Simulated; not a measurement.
# Simulated STM of Co(0001)-(2x1)-Sn surface alloy, part 3 of 4

What would an STM show on Co(0001)-(2x1)-Sn surface alloy at several biases?

Plane-wave DFT, PBE, built-in PAW (the session's first sound run).

So far, work function, upper face (eV): step 2 (relaxing the slab) 3.84; step 3 (images and spectra) 3.84.

### 4. Another functional: hamiltonian.xc = "r2scan"

This step: plane-wave DFT, r2SCAN, built-in PAW; Tersoff-Hamann images, but for the change named below.

The geometry is kept and the functional is r2SCAN; other changes against the main runs: but for the change named below files and cutoff 420 → 500.

The input, input.yaml:

```yaml
crystal:
  lattice:
    - [5.02, 0.0, 0.0]
    - [1.255, 2.1737237635, 0.0]
    - [0.0, 0.0, 23.61483]
  atoms:
    - { symbol: Co, position: [0.33333333, 0.66666667, 0.3599433068], spin: 1.7 }
    - { symbol: Co, position: [0.83333333, 0.66666667, 0.3599433068], spin: 1.7 }
    - { symbol: Co, position: [0.0, 0.0, 0.4461438003], spin: 1.7 }
    - { symbol: Co, position: [0.5, 0.0, 0.4461438003], spin: 1.7 }
    - { symbol: Co, position: [0.3396841162, 0.6601426391, 0.5309485793], spin: 1.7 }
    - { symbol: Co, position: [0.8306851767, 0.6691580267, 0.5309657752], spin: 1.7 }
    - { symbol: Co, position: [0.0020839737, -0.0021973818, 0.613540707], spin: 1.7 }
    - { symbol: Sn, position: [0.5006224244, -0.0007903907, 0.6426037806] }
magnetization:
  spin_polarized: true
kpoints:
  mp_grid: { grid: [18, 30, 1] }
hamiltonian:
  xc: r2scan
scf:
  occupations: { method: fermi_dirac, width: 0.05 }
  convergence: { dr2_threshold: 1.0e-09 }
  n_extra_bands: 18
efield:
  axis: 3
  dipole_correction: true
  ramp_position: 0.97
  ramp_width: 0.06
output:
  band_densities: [{ e_range: [-0.7, 0] }, { e_range: [0, 0.7] }]
  write_potential: true
  write_density: true
  volumetric_format: npy
```

Launch:

```
$ dft run input.yaml --threads 4 --pin off --max-ram 12288MiB --backend cpu --events-out ev --progress --plain --runs-dir out
```

Numbers of over 12 decimals in the logs are rounded to 6 here.

Log:

```text
[...]
Crystal: 8 atoms, lattice volume = 257.687 Å³
Basis set: ecut = 500 eV, 6533 PW (Γ), exchange–correlation on 160×80×720 points (64 copies of the dense FFT grid, shifted against one another)
Bands: 85, of which v1, the nominal top of the filled ones, is band 67 counted from 1 (66 counted from 0)
Symmetry: 1 space group operations
k-points: 272 of 540 (time reversal used)
[...]
Starting moments: Σ|m| = 11.9 μB on 7 of 8 sites
[...]
SCF iter   1: F=—  HF=-41950.674470 eV  |F-HF|=—  |Δ(HF+E_count)|=         —  Δρ=4.82e-2 (↑2.02e-2 ↓4.82e-2)  dr2=1.57e1  dr2_τ=6.15e-2  dr2_m=2.41e0  M=12.448 μB ∫|m|=13.113 μB  β_m=1.00  ethr=3.10e-3  p=0.000 e·Å  D=5.91e-8 V/Å  ΔV_dip=-0.00 eV  dr2_dipole=2.23e0  V_vac-E_F(+/−)=7.40/7.40 eV  ⟨swp⟩=10.7  Hψ=249085  notcnv=0  defer=773
[...]
SCF iter  42: F=-41956.050927 eV  HF=-41956.050927 eV  |F-HF|=9.97e-10  |Δ(HF+E_count)|=  2.91e-11  Δρ=3.30e-7 (↑3.63e-8 ↓3.30e-7)  dr2=8.37e-10  dr2_τ=1.83e-12  dr2_m=5.52e-11  M=12.481 μB ∫|m|=14.701 μB  ethr=1.00e-12  p=0.070 e·Å  D=4.90e-2 V/Å  ΔV_dip=-1.16 eV  dr2_dipole=2.25e-10  V_vac-E_F(+/−)=3.87/5.02 eV  ⟨swp⟩=5.0  Hψ=119461  notcnv=0
SCF 1 converged in 42 iterations: F = -41956.050927 eV  dr2 = 8.37e-10
[...]
WARN: The input density's exchange-correlation potential varies sharply where the density is thin. Do not read a vacuum level from v_tot or v_xc, or from such a field of the output density. On a cell that repeats whose density bears no net charge and no dipole along the vacuum's axis use v_es (v_loc + v_h of the components); under efield.dipole_correction with no amplitude use v_es + v_field, which holds any external [...]
this state was not tested for a lower state beside it, because the mixer in use, unlike msr1, does not test its closes by its own steps (another_mixer; see scf.mixing.algorithm and scf.lower_state_search)
SCF converged after 42 iterations
[...]
Magnetization: 12.4811 μB (72.7405 up, 60.2595 down)
Absolute magnetization: 14.7131 μB (∫|ρ↑−ρ↓|, with the PAW one-centre terms)
[...]
Per-site moments (μB) at R_I (Å): [(2.017256, 1.030734), (2.025880, 1.030734), (1.946955, 1.021144), (1.936104, 1.016317), (1.939048, 1.006888), (1.964441, 1.004712), (1.586267, 1.004712), (-0.015459, 1.035375)]
Free energy (F): -41956.050927 eV
[...]
Internal energy: -41955.992995 eV  (E = F + TS)
E sigma→0 (E₀):  -41956.021961 eV
Entropy (-TS):   -0.057932 eV (-7.241 meV/atom)
Fermi energy:    4.055808 eV
Dipole field:    D = 0.049000 V/Å  (p = 0.069780 e·Å, saw-weighted, corrected)
Work function:   Φ+ = 3.8675 eV   Φ− = 5.0247 eV
[...]
--- Band table (eV; the first three rows and the last of 544) ---
  k-point 0 ↑: bands = [... 63 lower, 1.8515, 2.0207, 2.0450, 2.1857, 2.1925, 2.4353, 2.5216, 2.5500, ... 14 higher]
  k-point 1 ↑: bands = [... 63 lower, 1.8607, 2.0059, 2.0494, 2.1585, 2.1895, 2.4074, 2.4913, 2.5164, ... 14 higher]
  k-point 2 ↑: bands = [... 63 lower, 1.8521, 1.9622, 2.0140, 2.1731, 2.2031, 2.2898, 2.3511, 2.5211, ... 14 higher]
  k-point 271 ↓: bands = [... 63 lower, 4.8327, 5.0674, 5.0982, 5.1587, 5.3185, 5.3639, 5.4288, 6.5827, ... 14 higher]
--- Band densities, each state counted as filled ---
  window                                       electrons  max residual (eV)  cut levels
  e_range: [-0.7, 0]                 0.775926 + 4.690741             5.0e-6           0
  e_range: [0, 0.7]                  0.833333 + 4.422222             4.7e-4           0
```

Wall time 52 min (4 threads of Arm Neoverse V1, shared host); peak memory 8.4 GiB.

Numbers from this step:

| Quantity | Value |
| --- | --- |
| energy at zero smearing | -41956.0220 eV |
| total moment | 12.48 μB |
| site moments | 2.017, 2.026, 1.947, 1.936, 1.939, 1.964, 1.586, -0.01546 μB |
| work function, upper face | 3.868 eV |
| work function, lower face | 5.025 eV |
| dipole along the normal | 0.06978 e·Å |
| decay constant at -0.7 V | 1.214 Å⁻¹ |
| decay constant at +0.7 V | 1.140 Å⁻¹ |
| step between the vacuum levels | -1.157 eV |

Tip height over the top atom over a1 and a2. Constant current at the density 1.653e-04 e/Å^3, sample bias -0.7 V.

Ten even steps from '0' (2.78 Å) to '9' (3.16 Å):
```
12345789999987532100
12345688999987532100
12345688999987542100
01345678999987542100
01345678999887542100
01345678999886542100
01345678999876542100
01245678999876532100
01245788998876532100
01245788998876532100
01245788998876532100
01245788999876432100
01245789999876432100
01245789999876432100
01245789999876432100
01245789999876432100
11345789999876532100
11345789999986532100
12345789999986532100
12345789999986532100
```
Columns: a1 from 0 to 0.95; rows upwards: a2 from 0 to 0.95.

Tip height over the top atom over a1 and a2. Constant current at the density 1.714e-04 e/Å^3, sample bias -0.7 V, tip polarisation 0.4 along the up spin.

Ten even steps from '_' (2.72 Å) to '@' (3.18 Å):
```
__..::--++**##%%@@@@@@@@%%##**==--..____
__..::--++**##%%@@@@@@@@%%##**++--..____
__..::--++**##%%@@@@@@@@%%##**++--..____
__..::--++**##%%@@@@@@@@%%##**++--..____
__..::--++**##%%@@@@@@@@%%##**++--..____
__..::--++**##%%@@@@@@@@%%##**++--..____
__..::--++**##%%%%@@@@@@%%##**++--..____
__..::--++**##%%%%@@@@%%%%##**++--..____
____::--++**##%%%%@@@@%%%%##**==--..____
____::--++**##%%@@@@@@%%%%##**==--..____
____::--++**##%%@@@@@@%%%%##**==--..____
____::--++**##%%@@@@@@%%%%##++==--..____
____::--++**%%%%@@@@@@%%%%##++==--..____
__..::--++**%%%%@@@@@@%%%%##++==::..____
__..::--++**%%@@@@@@@@@@%%##++==::..____
__..::--++**%%@@@@@@@@@@%%##++==::..____
__..::--++**%%@@@@@@@@@@%%##**==::..____
__..::--++**%%@@@@@@@@@@%%##**==::..____
__..::--++**%%@@@@@@@@@@%%##**==--..____
__..::--++**##%%@@@@@@@@%%##**==--..____
```
Columns: a1 from 0 to 0.95; rows upwards: a2 from 0 to 0.95.

Tip height over the top atom over a1 and a2. Constant current at the density 2.281e-04 e/Å^3, sample bias +0.7 V.

Ten even steps from '_' (2.57 Å) to '@' (3.25 Å):
```
______..--++**%%@@@@@@@@@@%%##**++--..__
______..--++**##%%@@@@@@@@@@%%**++--..__
______..--==**##%%@@@@@@@@@@%%**++--::__
______..--==**##%%@@@@@@@@@@%%**++--::__
______..--==**##%%@@@@@@@@%%%%##++--::__
______::--==**##%%%%@@@@@@%%%%**++--::__
______::--==**##%%%%@@@@@@%%##**++--::__
____..::--++**##%%%%@@@@@@%%##**++--::__
____..::--++**##%%%%%%@@%%%%##**++--::__
____..::==++**##%%%%%%%%%%%%##**++--::__
____..::==++**##%%%%%%%%%%%%##**++--::__
____..::==++####%%%%@@%%%%%%##**++--::__
____..::==++##%%%%@@@@@@%%%%##**==--::__
____..::==**##%%%%@@@@@@%%%%##**==--..__
____..::==**##%%@@@@@@@@%%%%##**==--..__
____..::==**##%%@@@@@@@@@@%%##**==--..__
______::==++##%%@@@@@@@@@@%%##**==--..__
______::==++##%%@@@@@@@@@@%%##**==--..__
______::--++##%%@@@@@@@@@@%%##**==--..__
______::--++##%%@@@@@@@@@@%%##**++--..__
```
Columns: a1 from 0 to 0.95; rows upwards: a2 from 0 to 0.95.

Tip height over the top atom over a1 and a2. Constant current at the density 2.262e-04 e/Å^3, sample bias +0.7 V, tip polarisation 0.4 along the up spin.

Values in Å, 12 rows by 16 columns, each cell a mean:
```
2.56 2.59 2.68 2.81 2.96 3.07 3.16 3.21 3.24 3.23 3.19 3.12 3.00 2.87 2.73 2.62
2.57 2.60 2.68 2.79 2.94 3.05 3.14 3.20 3.23 3.23 3.19 3.13 3.01 2.88 2.75 2.63
2.58 2.60 2.69 2.79 2.93 3.03 3.12 3.18 3.22 3.21 3.19 3.13 3.02 2.90 2.76 2.64
2.58 2.62 2.70 2.81 2.93 3.02 3.10 3.16 3.19 3.19 3.17 3.12 3.02 2.90 2.77 2.65
2.59 2.63 2.72 2.83 2.95 3.03 3.10 3.15 3.17 3.17 3.15 3.10 3.01 2.90 2.77 2.65
2.59 2.63 2.73 2.85 2.97 3.05 3.11 3.15 3.16 3.16 3.13 3.08 2.99 2.89 2.77 2.65
2.59 2.64 2.74 2.87 2.99 3.07 3.13 3.16 3.17 3.15 3.12 3.06 2.97 2.87 2.75 2.65
2.59 2.63 2.75 2.87 3.01 3.09 3.15 3.18 3.18 3.16 3.11 3.05 2.95 2.85 2.74 2.64
2.58 2.63 2.74 2.88 3.02 3.11 3.17 3.20 3.20 3.17 3.12 3.05 2.94 2.83 2.72 2.63
2.57 2.62 2.73 2.86 3.01 3.11 3.18 3.22 3.22 3.19 3.14 3.06 2.94 2.83 2.71 2.62
2.57 2.61 2.71 2.85 3.00 3.11 3.18 3.22 3.24 3.21 3.16 3.08 2.96 2.83 2.71 2.61
2.56 2.60 2.69 2.83 2.98 3.09 3.17 3.22 3.24 3.23 3.18 3.10 2.98 2.85 2.72 2.61
```
Columns: a1 from 0 to 0.95; rows upwards: a2 from 0 to 0.95.

Site moment by atom:

| atom | site moment (μB) |
| --- | --- |
| Co1 | 2.02 |
| Co2 | 2.03 |
| Co3 | 1.95 |
| Co4 | 1.94 |
| Co5 | 1.94 |
| Co6 | 1.96 |
| Co7 | 1.59 |
| Sn8 | -0.02 |

The work function comes to 3.87 eV, +0.03 eV from the first level.

### 5. Another functional: hamiltonian.xc = "rpbe"

This step: plane-wave DFT, RPBE, built-in PAW; Tersoff-Hamann images, but for the change named below.

The geometry is kept and the functional is RPBE; other changes against the main runs: but for the change named below files.

Changes to input.yaml since step 4:

```diff
@@ -19,3 +19,3 @@
 hamiltonian:
-  xc: r2scan
+  xc: rpbe
 scf:
```

Log:

```text
[...]
Crystal: 8 atoms, lattice volume = 257.687 Å³
Basis set: ecut = 420 eV, 5049 PW (Γ)
Bands: 85, of which v1, the nominal top of the filled ones, is band 67 counted from 1 (66 counted from 0)
Symmetry: 1 space group operations
k-points: 272 of 540 (time reversal used)
[...]
Starting moments: Σ|m| = 11.9 μB on 7 of 8 sites
[...]
SCF iter   1: F=—  HF=-41943.074610 eV  |F-HF|=—  |Δ(HF+E_count)|=         —  Δρ=4.47e-2 (↑1.67e-2 ↓4.47e-2)  dr2=1.57e1  dr2_m=1.71e0  M=12.071 μB ∫|m|=12.595 μB  β_m=1.00  ethr=3.10e-3  p=-0.000 e·Å  D=-2.55e-6 V/Å  ΔV_dip=0.00 eV  dr2_dipole=1.65e0  V_vac-E_F(+/−)=7.09/7.09 eV  ⟨swp⟩=10.6  Hψ=244572  notcnv=0  defer=758
[...]
SCF iter  18: F=-41947.197113 eV  HF=-41947.197113 eV  |F-HF|=1.08e-9  |Δ(HF+E_count)|=  1.16e-10  Δρ=3.89e-7 (↑1.48e-7 ↓3.89e-7)  dr2=7.93e-10  dr2_m=4.49e-11  M=11.374 μB ∫|m|=12.642 μB  ethr=1.00e-12  p=0.068 e·Å  D=4.75e-2 V/Å  ΔV_dip=-1.12 eV  dr2_dipole=1.38e-10  V_vac-E_F(+/−)=3.71/4.83 eV  ⟨swp⟩=12.6  Hψ=198653  notcnv=0
SCF 1 converged in 18 iterations: F = -41947.197113 eV  dr2 = 7.93e-10
[...]
SCF converged after 18 iterations
Magnetization: 11.3738 μB (72.1869 up, 60.8131 down)
Absolute magnetization: 12.6480 μB (∫|ρ↑−ρ↓|, with the PAW one-centre terms)
[...]
Per-site moments (μB) at R_I (Å): [(1.836664, 1.030734), (1.840861, 1.030734), (1.763602, 1.021144), (1.736267, 1.016317), (1.715254, 1.006888), (1.754346, 1.004712), (1.237671, 1.004712), (-0.010147, 1.035375)]
Free energy (F): -41947.197113 eV
[...]
Internal energy: -41947.118209 eV  (E = F + TS)
E sigma→0 (E₀):  -41947.157661 eV
Entropy (-TS):   -0.078903 eV (-9.863 meV/atom)
Fermi energy:    4.182948 eV
Dipole field:    D = 0.047548 V/Å  (p = 0.067712 e·Å, saw-weighted, corrected)
Work function:   Φ+ = 3.7082 eV   Φ− = 4.8310 eV
[...]
--- Band table (eV; the first three rows and the last of 544) ---
  k-point 0 ↑: bands = [... 63 lower, 2.8810, 2.9258, 2.9986, 3.1101, 3.1778, 3.3551, 3.4269, 3.4678, ... 14 higher]
  k-point 1 ↑: bands = [... 63 lower, 2.8662, 2.9179, 2.9595, 3.0906, 3.1546, 3.3309, 3.3646, 3.4160, ... 14 higher]
  k-point 2 ↑: bands = [... 63 lower, 2.8229, 2.8581, 2.9334, 3.0885, 3.1395, 3.1787, 3.2554, 3.3925, ... 14 higher]
  k-point 271 ↓: bands = [... 63 lower, 4.7562, 4.9739, 5.0523, 5.2329, 5.2861, 5.3752, 5.3962, 6.6229, ... 14 higher]
--- Band densities, each state counted as filled ---
  window                                       electrons  max residual (eV)  cut levels
  e_range: [-0.7, 0]                 1.555556 + 5.383333             5.3e-6           0
  e_range: [0, 0.7]                  0.925926 + 5.103704             4.8e-4           0
```

The job ended after 14 min (4 threads; peak memory 9.8 GiB).

Numbers from this step:

```yaml
energy_at_zero_smearing: -41947.1577 eV
total_moment: 11.37 μB
site_moments: 1.837, 1.841, 1.764, 1.736, 1.715, 1.754, 1.238, -0.01015 μB
work_function_upper_face: 3.708 eV
work_function_lower_face: 4.831 eV
dipole_along_the_normal: 0.06771 e·Å
decay_constant_at_minus_0p7_v: 1.140 Å⁻¹
decay_constant_at_plus_0p7_v: 1.088 Å⁻¹
step_between_the_vacuum_levels: -1.123 eV
```

Tip height over the top atom over a1 and a2. Constant current at the density 2.406e-04 e/Å^3, sample bias -0.7 V.

Ten even steps from '_' (2.68 Å) to '@' (3.19 Å):
```
__..::==++##%%@@@@@@@@%%##**==::..__
__..::==++##%%@@@@@@@@%%##**==::..__
__..::==++##%%@@@@@@@@%%##**==::..__
__..::==++##%%@@@@@@@@%%##**==::..__
__..::==++##%%@@@@@@@@%%##**==::..__
____::==++##%%@@@@@@@@%%##**==::..__
____::==++##%%@@@@@@@@%%##**==::..__
____::==++##%%@@@@@@@@%%##**==::..__
____::==++##%%@@@@@@@@%%##**==::..__
____::==++##%%@@@@@@@@%%##++==::..__
____::==++##%%@@@@@@@@%%##++==::..__
____::==++##%%@@@@@@@@%%##++==::..__
____::==++##%%@@@@@@@@%%##++==::..__
____::==++##%%@@@@@@@@%%##++==::..__
__..::==++##%%@@@@@@@@%%##++==::..__
__..::==++##%%@@@@@@@@%%##++==::..__
__..::==++##%%@@@@@@@@%%##**==::..__
__..::==++##%%@@@@@@@@%%##**==::..__
```
Columns: a1 from 0 to 0.944; rows upwards: a2 from 0 to 0.944.

Tip height over the top atom over a1 and a2. Constant current at the density 2.585e-04 e/Å^3, sample bias -0.7 V, tip polarisation 0.4 along the up spin.

Values in Å, 12 rows by 16 columns, each cell a mean:
```
2.60 2.66 2.77 2.89 3.01 3.10 3.17 3.21 3.22 3.20 3.14 3.06 2.95 2.82 2.70 2.61
2.60 2.66 2.77 2.89 3.00 3.10 3.16 3.21 3.22 3.20 3.14 3.06 2.95 2.82 2.70 2.61
2.59 2.66 2.77 2.89 3.00 3.09 3.16 3.20 3.21 3.19 3.14 3.06 2.96 2.83 2.70 2.60
2.59 2.65 2.77 2.89 3.00 3.09 3.16 3.20 3.21 3.19 3.14 3.06 2.95 2.83 2.70 2.60
2.58 2.65 2.77 2.89 3.00 3.09 3.16 3.19 3.20 3.18 3.13 3.05 2.95 2.83 2.70 2.60
2.58 2.65 2.77 2.89 3.01 3.10 3.16 3.19 3.20 3.18 3.13 3.05 2.95 2.82 2.70 2.60
2.58 2.65 2.77 2.90 3.01 3.10 3.16 3.20 3.20 3.17 3.12 3.04 2.94 2.82 2.70 2.60
2.58 2.65 2.77 2.90 3.01 3.11 3.17 3.20 3.20 3.18 3.12 3.04 2.94 2.82 2.69 2.60
2.59 2.65 2.77 2.90 3.02 3.11 3.17 3.21 3.21 3.18 3.12 3.04 2.93 2.81 2.69 2.61
2.59 2.66 2.77 2.90 3.02 3.11 3.17 3.21 3.21 3.19 3.13 3.04 2.94 2.81 2.69 2.61
2.60 2.66 2.77 2.90 3.01 3.11 3.17 3.21 3.22 3.19 3.14 3.05 2.94 2.81 2.69 2.61
2.60 2.66 2.77 2.89 3.01 3.11 3.17 3.21 3.22 3.19 3.14 3.06 2.94 2.82 2.69 2.61
```
Columns: a1 from 0 to 0.944; rows upwards: a2 from 0 to 0.944.

Tip height over the top atom over a1 and a2. Constant current at the density 2.793e-04 e/Å^3, sample bias +0.7 V.

Ten even steps from '0' (2.48 Å) to '9' (3.27 Å):
```
001356899999875310
001356899999875320
001356789999875420
001356789999875420
002356789999875420
002356789999875420
002356789998875420
002356789998875420
002456789998765420
002457889998765320
002457889998765320
002457899998765320
002457899998765310
002457899998765310
002457899998765310
002357899999865310
002357899999865310
001357899999875310
```
Columns: a1 from 0 to 0.944; rows upwards: a2 from 0 to 0.944.

Tip height over the top atom over a1 and a2. Constant current at the density 2.778e-04 e/Å^3, sample bias +0.7 V, tip polarisation 0.4 along the up spin.

Ten even steps from '0' (2.48 Å) to '9' (3.27 Å):
```
001356899999875310
001356899999875310
001356789999875420
001356789999876420
001356789999876420
002356788998876420
002356788998875420
002456788988875420
002456788988765420
002457888988765320
002467889988765320
002467899988765310
002467899998764310
002467899998764310
002467899998764310
002357899998865310
001357899999865310
001357899999875310
```
Columns: a1 from 0 to 0.944; rows upwards: a2 from 0 to 0.944.

Site moment by atom:

| atom | site moment (μB) |
| --- | --- |
| Co1 | 1.84 |
| Co2 | 1.84 |
| Co3 | 1.76 |
| Co4 | 1.74 |
| Co5 | 1.72 |
| Co6 | 1.75 |
| Co7 | 1.24 |
| Sn8 | -0.01 |

The work function comes to 3.71 eV, -0.13 eV from the first level.

[end of part 3 of 4]

[Logs are printed without paths, hosts, clocks, repeated set-up lines and the standing remarks that a program may print on its own settings, such as how far it seeks lower states.]

[Hosts, paths, dates, database ids (printed as entryN), source tags and the programs' standing remarks are cut or masked in the printed files.]
